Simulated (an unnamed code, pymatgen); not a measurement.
# PPbS2: how the pattern answers strain component zz

```cif
data_sample
_cell_length_a 3.85365
_cell_length_b 3.92514
_cell_length_c 11.51457
_cell_angle_alpha 90.0000
_cell_angle_beta 90.0000
_cell_angle_gamma 90.0000
_space_group_name_H-M_alt 'Amm2'
_space_group_IT_number 38
loop_
_space_group_symop_operation_xyz
  'x,y,z'
  '-x,-y,z'
  '-x,y,z'
  'x,-y,z'
  'x,y+1/2,z+1/2'
  '-x,-y+1/2,z+1/2'
  '-x,y+1/2,z+1/2'
  'x,-y+1/2,z+1/2'
loop_
_atom_site_label
_atom_site_type_symbol
_atom_site_fract_x
_atom_site_fract_y
_atom_site_fract_z
_atom_site_occupancy
  Pb1 Pb 0.500000 0.500000 0.41384 1
  S1 S 0.000000 0.000000 0.32332 1
  S2 S 0.500000 0.500000 0.12777 1
  P1 P 0.000000 0.000000 0.13787 1
```

A made-up structure: cell and coordinates come from a PBE relaxation of a made-up starting structure.

Calculated pattern (pymatgen): kinematic powder X-ray diffraction, neutral independent atoms without anomalous dispersion, Lorentz-polarisation factor of an unpolarised beam without monochromator, no thermal factor.

Radiation: Cu Kα (mean) X-rays, λ = 1.54184 Å; lines of intensity 1 or more. The frame has x along a, y in the ab plane and z along c*. The series: strain component zz, fractional coordinates held.

Lines within 0.002° are merged and each list is scaled to its strongest, cut at its first lines and, in the strained lists, at 1. Unstrained pattern:

| 2θ (°) | d (Å) | I | hkl |
| --- | --- | --- | --- |
| 15.390 | 5.7573 | 67.2 | 002 |
| 23.080 | 3.8537 | 33.5 | 100 |
| 23.952 | 3.7152 | 62.4 | 011 |
| 27.859 | 3.2025 | 53.9 | 102 |
| 31.068 | 2.8786 | 31.6 | 004 |
| 32.631 | 2.7442 | 46.2 | 013 |
| 33.504 | 2.6747 | 100.0 | 111 |
| 39.057 | 2.3062 | 29.9 | 104 |
| 40.348 | 2.2354 | 61.3 | 113 |
| 45.675 | 1.9863 | 20.4 | 015 |
| 46.259 | 1.9626 | 16.5 | 020 |
| 47.169 | 1.9268 | 15.6 | 200 |
| 47.370 | 1.9191 | 4.8 | 006 |
| 49.040 | 1.8576 | 8.5 | 022 |
| 49.911 | 1.8272 | 8.1 | 202 |

Strain -0.005: cell a = 3.8537 Å, b = 3.9251 Å, c = 11.4570 Å, α = 90.00°, β = 90.00°, γ = 90.00°; space group Amm2.

```tsv
2θ (°)	I	hkl
15.468	66.6	002
23.080	33.6	100
23.965	62.3	011
27.903	53.7	102
31.228	31.2	004
32.717	46.0	013
33.514	100.0	111
39.188	29.6	104
40.420	61.0	113
45.856	20.1	015
46.259	16.5	020
47.169	15.6	200
47.623	4.7	006
49.067	8.5	022
49.938	8.1	202
```

Strain -0.02: cell a = 3.8537 Å, b = 3.9251 Å, c = 11.2843 Å, α = 90.00°, β = 90.00°, γ = 90.00°; space group Amm2.

```tsv
2θ (°)	I	hkl
15.706	64.6	002
23.080	33.6	100
24.004	62.2	011
28.040	53.2	102
31.718	30.0	004
32.982	45.1	013
33.543	100.0	111
39.592	28.8	104
40.642	60.2	113
46.259	16.6	020
46.411	19.5	015
47.169	15.6	200
48.398	4.5	006
49.152	8.4	022
```

At strain -0.02, 111 at 33.504° moves to 33.543°; 002 at 15.390° moves to 15.706°; 011 at 23.952° moves to 24.004°; 113 at 40.348° moves to 40.642°. The space group is kept, so lines move without splitting. A line shifts by Δ(2θ) = −2 tan θ Δd/d, more at high angle for equal Δd/d.

Q: Which strain, of the same component and sign, gives the pattern below?

```
2θ (°)      I
15.547   65.9
23.080   33.6
23.978   62.3
27.948   53.5
31.389   30.8
32.804   45.7
33.523  100.0
39.321   29.4
40.493   60.7
46.039   19.9
46.259   16.5
47.169   15.6
47.878    4.7
49.095    8.4
49.965    8.0
```

The line 006 stands at 47.623° for -0.005 and 48.398° for -0.02. Here it is at 47.878°, which interpolates to -0.0099. Strain -0.01; cell a = 3.8537 Å, b = 3.9251 Å, c = 11.3994 Å, α = 90.00°, β = 90.00°, γ = 90.00°.

Wall times in the study that this comes from, which may hold more runs than are used here (PPbS2), all on 4 threads of Arm Neoverse V1, shared host:

| program | run | level | atoms | k-mesh | cutoff | runs | wall time |
| --- | --- | --- | --- | --- | --- | --- | --- |
| pymatgen | X-ray powder pattern | – | – | – | – | 3 | 1.5 to 1.6 s each |
| unnamed code | cell relaxation | PBE | 4 | 6×7×7 | 420 eV | 1 | 40 s |

[Logs are printed without paths, hosts, clocks, repeated set-up lines and the standing remarks that a program may print on its own settings, such as how far it seeks lower states.]

[A formula made up here can match a known compound.]
